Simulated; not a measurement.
# Fe(110) / 6.5 Å vacuum / Fe(110) under bias, part 2 of 2

How does Fe(110) / 6.5 Å vacuum / Fe(110) conduct as the bias rises, and where does the voltage fall?

unnamed code; plane-wave DFT, PBE, PAW files, collinear spin; density and current solved under bias between two reservoirs (Landauer), atoms on ideal sites; PAW set soft_1.

So far: The starting structure; Parallel moments.

## Step 2: Parallel moments (continued)

Hartree potential energy less that at 0 V, planar mean against z:

```csv
z (Å),0.2 V (eV),0.5 V (eV),1 V (eV)
0.0,6.0e-5,0.00102,0.00258
2.5,0.0487,0.123,0.247
5.0,0.0940,0.235,0.472
7.5,0.100,0.250,0.501
10.0,0.0999,0.250,0.500
12.5,0.0998,0.249,0.499
15.0,0.0997,0.249,0.499
17.5,0.0992,0.248,0.498
20.0,0.0981,0.246,0.494
22.5,0.0981,0.246,0.496
25.0,0.0974,0.248,0.497
27.5,0.0953,0.247,0.496
30.0,0.0961,0.256,0.517
32.5,0.00313,-2.1e-4,0.00300
35.0,-0.0930,-0.250,-0.512
37.5,-0.0955,-0.245,-0.492
40.0,-0.0981,-0.248,-0.498
42.5,-0.0980,-0.246,-0.496
45.0,-0.0982,-0.246,-0.496
47.5,-0.0992,-0.249,-0.499
50.0,-0.0999,-0.250,-0.500
52.5,-0.100,-0.250,-0.500
55.0,-0.100,-0.251,-0.501
57.5,-0.101,-0.252,-0.502
60.0,-0.0952,-0.238,-0.477
62.5,-0.0503,-0.125,-0.251
```

The biased cycles converged, and the potential of a lead differs from one period to the next by at most 47 meV, within some hundredths of an eV as wanted.

By hand: at 1 V the transmission averages 0.00484 per spin between −V/2 and V/2, so I ≈ G0 T V = 7.748×10⁻⁵ S × 0.00484 × 1 V = 3.7e-7 A, against 3.7e-7 A from the program's sum.

## Step 3: Antiparallel moments

The upper electrode's moments are turned round and all else is kept, so that majority electrons of one side must enter minority states of the other.

Contents of input.yaml:

```yaml
crystal:
  lattice:
    - [1.43325, -2.0269215883, 0.0]
    - [1.43325, 2.0269215883, 0.0]
    - [0.0, 0.0, 65.092274942]
  atoms:
    - { symbol: Fe, position: [0.0, 0.0, 0.1075396429], spin: 3.0 }
    - { symbol: Fe, position: [0.5, 0.5, 0.1386788462], spin: 3.0 }
    - { symbol: Fe, position: [0.0, 0.0, 0.1698180496], spin: 3.0 }
    - { symbol: Fe, position: [0.5, 0.5, 0.200957253], spin: 3.0 }
    - { symbol: Fe, position: [0.0, 0.0, 0.2320964564], spin: 3.0 }
    - { symbol: Fe, position: [0.5, 0.5, 0.2632356598], spin: 3.0 }
    - { symbol: Fe, position: [0.0, 0.0, 0.2943748632], spin: 3.0 }
    - { symbol: Fe, position: [0.5, 0.5, 0.3255140666], spin: 3.0 }
    - { symbol: Fe, position: [0.0, 0.0, 0.3566532699], spin: 3.0 }
    - { symbol: Fe, position: [0.5, 0.5, 0.3877924733], spin: 3.0 }
    - { symbol: Fe, position: [0.0, 0.0, 0.4189316767], spin: 3.0 }
    - { symbol: Fe, position: [0.5, 0.5, 0.4500708801], spin: 3.0 }
    - { symbol: Fe, position: [0.5, 0.5, 0.5499291199], spin: -3.0 }
    - { symbol: Fe, position: [0.0, 0.0, 0.5810683233], spin: -3.0 }
    - { symbol: Fe, position: [0.5, 0.5, 0.6122075267], spin: -3.0 }
    - { symbol: Fe, position: [0.0, 0.0, 0.6433467301], spin: -3.0 }
    - { symbol: Fe, position: [0.5, 0.5, 0.6744859334], spin: -3.0 }
    - { symbol: Fe, position: [0.0, 0.0, 0.7056251368], spin: -3.0 }
    - { symbol: Fe, position: [0.5, 0.5, 0.7367643402], spin: -3.0 }
    - { symbol: Fe, position: [0.0, 0.0, 0.7679035436], spin: -3.0 }
    - { symbol: Fe, position: [0.5, 0.5, 0.799042747], spin: -3.0 }
    - { symbol: Fe, position: [0.0, 0.0, 0.8301819504], spin: -3.0 }
    - { symbol: Fe, position: [0.5, 0.5, 0.8613211538], spin: -3.0 }
    - { symbol: Fe, position: [0.0, 0.0, 0.8924603571], spin: -3.0 }
magnetization:
  spin_polarized: true
kpoints:
  mp_grid: { grid: [8, 8, 1] }
hamiltonian:
  xc: pbe
  pseudopotentials: { kind: paw, paw: { folder: soft_1 } }
scf:
  occupations: { method: fermi_dirac, width: 0.1 }
  max_iter: 80
output:
  current_voltage:
    leads: [[5, 7], [17, 19]]
    bias: [0.2, 0.5, 1.0]
    kmesh: [22, 22]
    de: 0.036
    electrode_ends: [11, 12]
  write_potential: true
  write_density: true
  volumetric_format: npy
```

Launch:

```bash
$ dft run input.yaml --threads 8 --pin off --max-ram 15360MiB --backend cpu --events-out ev --progress --plain --runs-dir out
```

Numbers of over 12 decimals in the logs are rounded to 6 here.

Log:

```text
Engine: dft, aarch64-unknown-linux-gnu
Pseudopotentials: kind: paw
Pseudopotential: Fe, paw, valence charge 16, recommended cutoff 420 eV (normal), soft_1/Fe.paw
Functional definition: PBE
  parameter kappa = 0.804
  parameter beta = 0.066725
  exchange = pbe_x(kappa = kappa, mu = beta*pi^2/3)
  correlation = pbe_c(beta = beta)
Crystal: 24 atoms, lattice volume = 378.197 Å³
Basis set: ecut = 420 eV, 7351 PW (Γ)
Bands: 274, of which v1, the nominal top of the filled ones, is band 192 counted from 1 (191 counted from 0)
Symmetry: 4 space group operations
Space group: Cmm2 (ITA 35), of the structure as read, at distance tolerance 7.2e-5 Å
Magnetic group: BNS 65.484 (UNI 582), of the structure as read, at distance tolerance 7.2e-5 Å
k-points: 21 of 64
Non-local potential: Fe, projectors of the file, l = 0: 3, l = 1: 2, l = 2: 3, l = 3: 1
PAW form: soft (Blöchl's): semilocal exchange-correlation on the pseudo side does not see the compensation charge
PAW one-centre angular grid: Fe, 590 points (default); XC on 64 Gauss nodes
Initial density: superposition of atomic densities (neutral atoms: chi_scale 0, normalization atom)
Starting moments: Σ|m| = 72 μB on 24 of 24 sites
Starting magnetic order: antiferromagnet; an inversion exchanges its spin sublattices: spin-degenerate at every k-point
Initial wavefunctions: pseudopotential atomic-orbital guess
Functional: x = pbe(κ = 0.804, μ = 0.219515), c = pbe(β = 0.066725)
SCF iter   1: F=—  HF=-107526.731488 eV  |F-HF|=—  |Δ(HF+E_count)|=         —  Δρ=6.35e-2 (↑6.35e-2 ↓6.35e-2)  dr2=8.07e1  dr2_m=7.18e0  M=-0.000 μB ∫|m|=57.591 μB  β_m=0.30  ethr=3.10e-3  ⟨swp⟩=6.5  Hψ=46662  notcnv=0  defer=1130
Mixer restart at iter 1: flushing history
preconditioner: auto → LDOS  [metal: Δε(μ)=0.001 eV  Ē_g=7.802 eV  σ=0.100 eV  W_gap=0.00  n_scr=100 (ndim 8)  ℏωp=26.5 eV  f_vac=0.224  D(μ)=29.22/eV (n_scr^D=374)]
spin=Collinear: LDOS preconditioning applied to the charge; magnetization (m = ρ↑ − ρ↓) channel mixes plain (no charge-response kernel on spin).
SCF iter   2: F=—  HF=-107514.800866 eV  |F-HF|=—  |Δ(HF+E_count)|=    1.19e1  Δρ=1.88e-2 (↑1.88e-2 ↓1.87e-2)  dr2=1.15e1  dr2_m=8.76e-1  M=0.000 μB ∫|m|=61.208 μB  β_m=0.31  ethr=3.10e-3  ⟨swp⟩=3.2  Hψ=20614  notcnv=0  defer=1556
SCF iter   3: F=—  HF=-107521.107286 eV  |F-HF|=—  |Δ(HF+E_count)|=    6.31e0  Δρ=1.37e-2 (↑1.37e-2 ↓1.37e-2)  dr2=7.64e-1  dr2_m=5.63e-1  M=-0.001 μB ∫|m|=59.913 μB  β_m=0.41  ethr=3.00e-3  ⟨swp⟩=2.4  Hψ=14412  notcnv=0  defer=1554
SCF iter   4: F=—  HF=-107526.101222 eV  |F-HF|=—  |Δ(HF+E_count)|=    4.99e0  Δρ=8.37e-3 (↑8.37e-3 ↓8.37e-3)  dr2=6.72e-1  dr2_m=2.11e-1  M=0.001 μB ∫|m|=59.218 μB  β_m=0.71  ethr=1.99e-4  ⟨swp⟩=3.3  Hψ=23095  notcnv=0  defer=1548
[...]
bias +0 V, iteration  7: dr2 3.22e-5 eV, mean Fermi level 12.0731 eV
bias +0 V, iteration  8: dr2 1.02e-5 eV, mean Fermi level 12.0736 eV
[...]
bias +0.5 V, iteration  6: dr2 1.39e-3 eV, mean Fermi level 12.0739 eV
bias +0.5 V, iteration  7: dr2 2.43e-4 eV, mean Fermi level 12.0725 eV
bias +0.5 V, iteration  8: dr2 6.90e-4 eV, mean Fermi level 12.0727 eV
bias +0.5 V, iteration  9: dr2 2.96e-4 eV, mean Fermi level 12.0730 eV
WARN: the run was ended behind the SCF: a stop after 40 completed iterations under bias. The result of record stands; what else was asked for is given out only as far as it was finished by then, or is formed of that. The run will not end as completed
SCF converged after 16 iterations
Magnetization: -0.0000 μB (192.0000 up, 192.0000 down)
Absolute magnetization: 59.0955 μB (∫|ρ↑−ρ↓|, with the PAW one-centre terms)
Spin contamination: 27.7515 ħ² per cell (⟨S²⟩ above its minimum at these occupations)
Per-site moments (μB) at R_I (Å): [(2.649903, 1.024015), (2.416291, 1.024015), (2.316267, 1.024016), (2.295337, 1.024016), (2.297759, 1.024016), (2.304046, 1.024016), (2.303974, 1.024016), (2.297753, 1.024015), (2.295427, 1.024015), (2.316120, 1.024016), (2.416236, 1.024016), (2.650698, 1.024016), (-2.650699, 1.024016), (-2.416237, 1.024016), (-2.316122, 1.024016), (-2.295428, 1.024015), (-2.297753, 1.024015), (-2.303974, 1.024016), (-2.304046, 1.024016), (-2.297759, 1.024016), (-2.295339, 1.024016), (-2.316271, 1.024016), (-2.416293, 1.024015), (-2.649904, 1.024015)]
Free energy (F): -107528.185072 eV
Harris-Foulkes:  -107528.185072 eV  (|F-HF|=8.57e-8)
Internal energy: -107527.287492 eV  (E = F + TS)
E sigma→0 (E₀):  -107527.736282 eV
Entropy (-TS):   -0.897580 eV (-37.399 meV/atom)
Fermi energy:    12.066904 eV
--- Per-component energies (eV) ---
  E_band       = -7527.014939
  E_kinetic    = 7904.883551
  E_local      = -703482.750470  (includes V_loc(G=0)·N_el)
  E_nonlocal   = 6961.808974
  E_hartree    = 346148.710488
  E_xc         = -2641.955915
  E_vxc        = -3392.685721  (∫ρ·V_xc dr)
  E_paw        = -33173.381609  (= ΣΔE_a)
  E_vpaw       = -7815.879341  (= ΣTr[D̂ρ^β])
  E_aug_tail   = -0.025560  (compensation charges beyond the density's cutoff)
  E_ewald      = 270755.423050
  E_smearing   = -0.897580  (= −TS)
  E_closure    = 0.000000  (closes the sum)
  Σ components = -107528.185072   (vs F -107528.185072, Δ=0.00e0)
--- Band table (eV; the first three rows and the last of 42) ---
  k-point 0 ↑: bands = [... 188 lower, 11.6858, 11.7049, 11.7125, 11.7496, 11.7666, 11.7911, 11.8010, 11.8265, ... 78 higher]
  k-point 1 ↑: bands = [... 188 lower, 11.5222, 11.5854, 11.6061, 11.6188, 11.6500, 11.6724, 11.6935, 11.7240, ... 78 higher]
  k-point 2 ↑: bands = [... 188 lower, 11.3657, 11.3810, 11.3993, 11.4143, 11.4598, 11.4821, 11.4967, 11.5803, ... 78 higher]
  k-point 20 ↓: bands = [... 188 lower, 12.9125, 12.9215, 13.0615, 13.1252, 13.2059, 13.3162, 13.3516, 13.3608, ... 78 higher]
Error: SIGTERM received: cancelled by the caller after 40 completed iterations under bias, in an analysis behind the self-consistent cycle: that cycle's result was reported, and what else the deck asks for behind it is given out only as far as it was finished by then, or is formed of that: a resume of the run directory makes the rest
```

Wall time 16 min (8 threads of Arm Neoverse V2, shared host); peak memory 6.8 GiB.

The run was cut off at the time limit after its SCF loop had closed; no result of it is taken.

The program's message: “Error: SIGTERM received: cancelled by the caller after 40 completed iterations under bias, in an analysis behind the self-consistent cycle: that cycle's result was reported, and what else the deck ask …”

## Step 4: Summary of results

| Property | Result |
| --- | --- |
| conductance at 0 V | 1.5e13 S/m² |
| current density at 0.2 V | 2.72e12 A/m² |
| current density at 0.5 V | 5.43e12 A/m² |
| current density at 1 V | 6.37e12 A/m² |
| voltage drop at 1 V | 0.993 V |

In words: The junction passes 6.4e12 A/m² at 1 V and has a conductance of 1.5e13 S/m² at 0 V. With 0.011 G0 per surface cell the junction is in the tunnelling regime. 99.3 % of the bias falls between the cuts in the two leads at 1 V, the rest at the reservoirs. I/V changes by a factor of 0.47 from 0.2 to 1 V: the curve is sublinear. The program's estimate of what unresolved edges and levels may hide is 0.21 times the current at worst; it passes a fifth at 0.2 V, so those currents, and ratios taken from them, are uncertain by as much. On every other k-point the current differs by up to 16 % (at 0.5 V), so the mesh isn't converged. One magnetic start was tried for each arrangement, and the two spins conduct in parallel without mixing.

[Logs are printed without paths, hosts, clocks, repeated set-up lines and the standing remarks that a program may print on its own settings, such as how far it seeks lower states.]

[Hosts, paths, dates, database ids (printed as entryN), source tags and the programs' standing remarks are cut or masked in the printed files.]
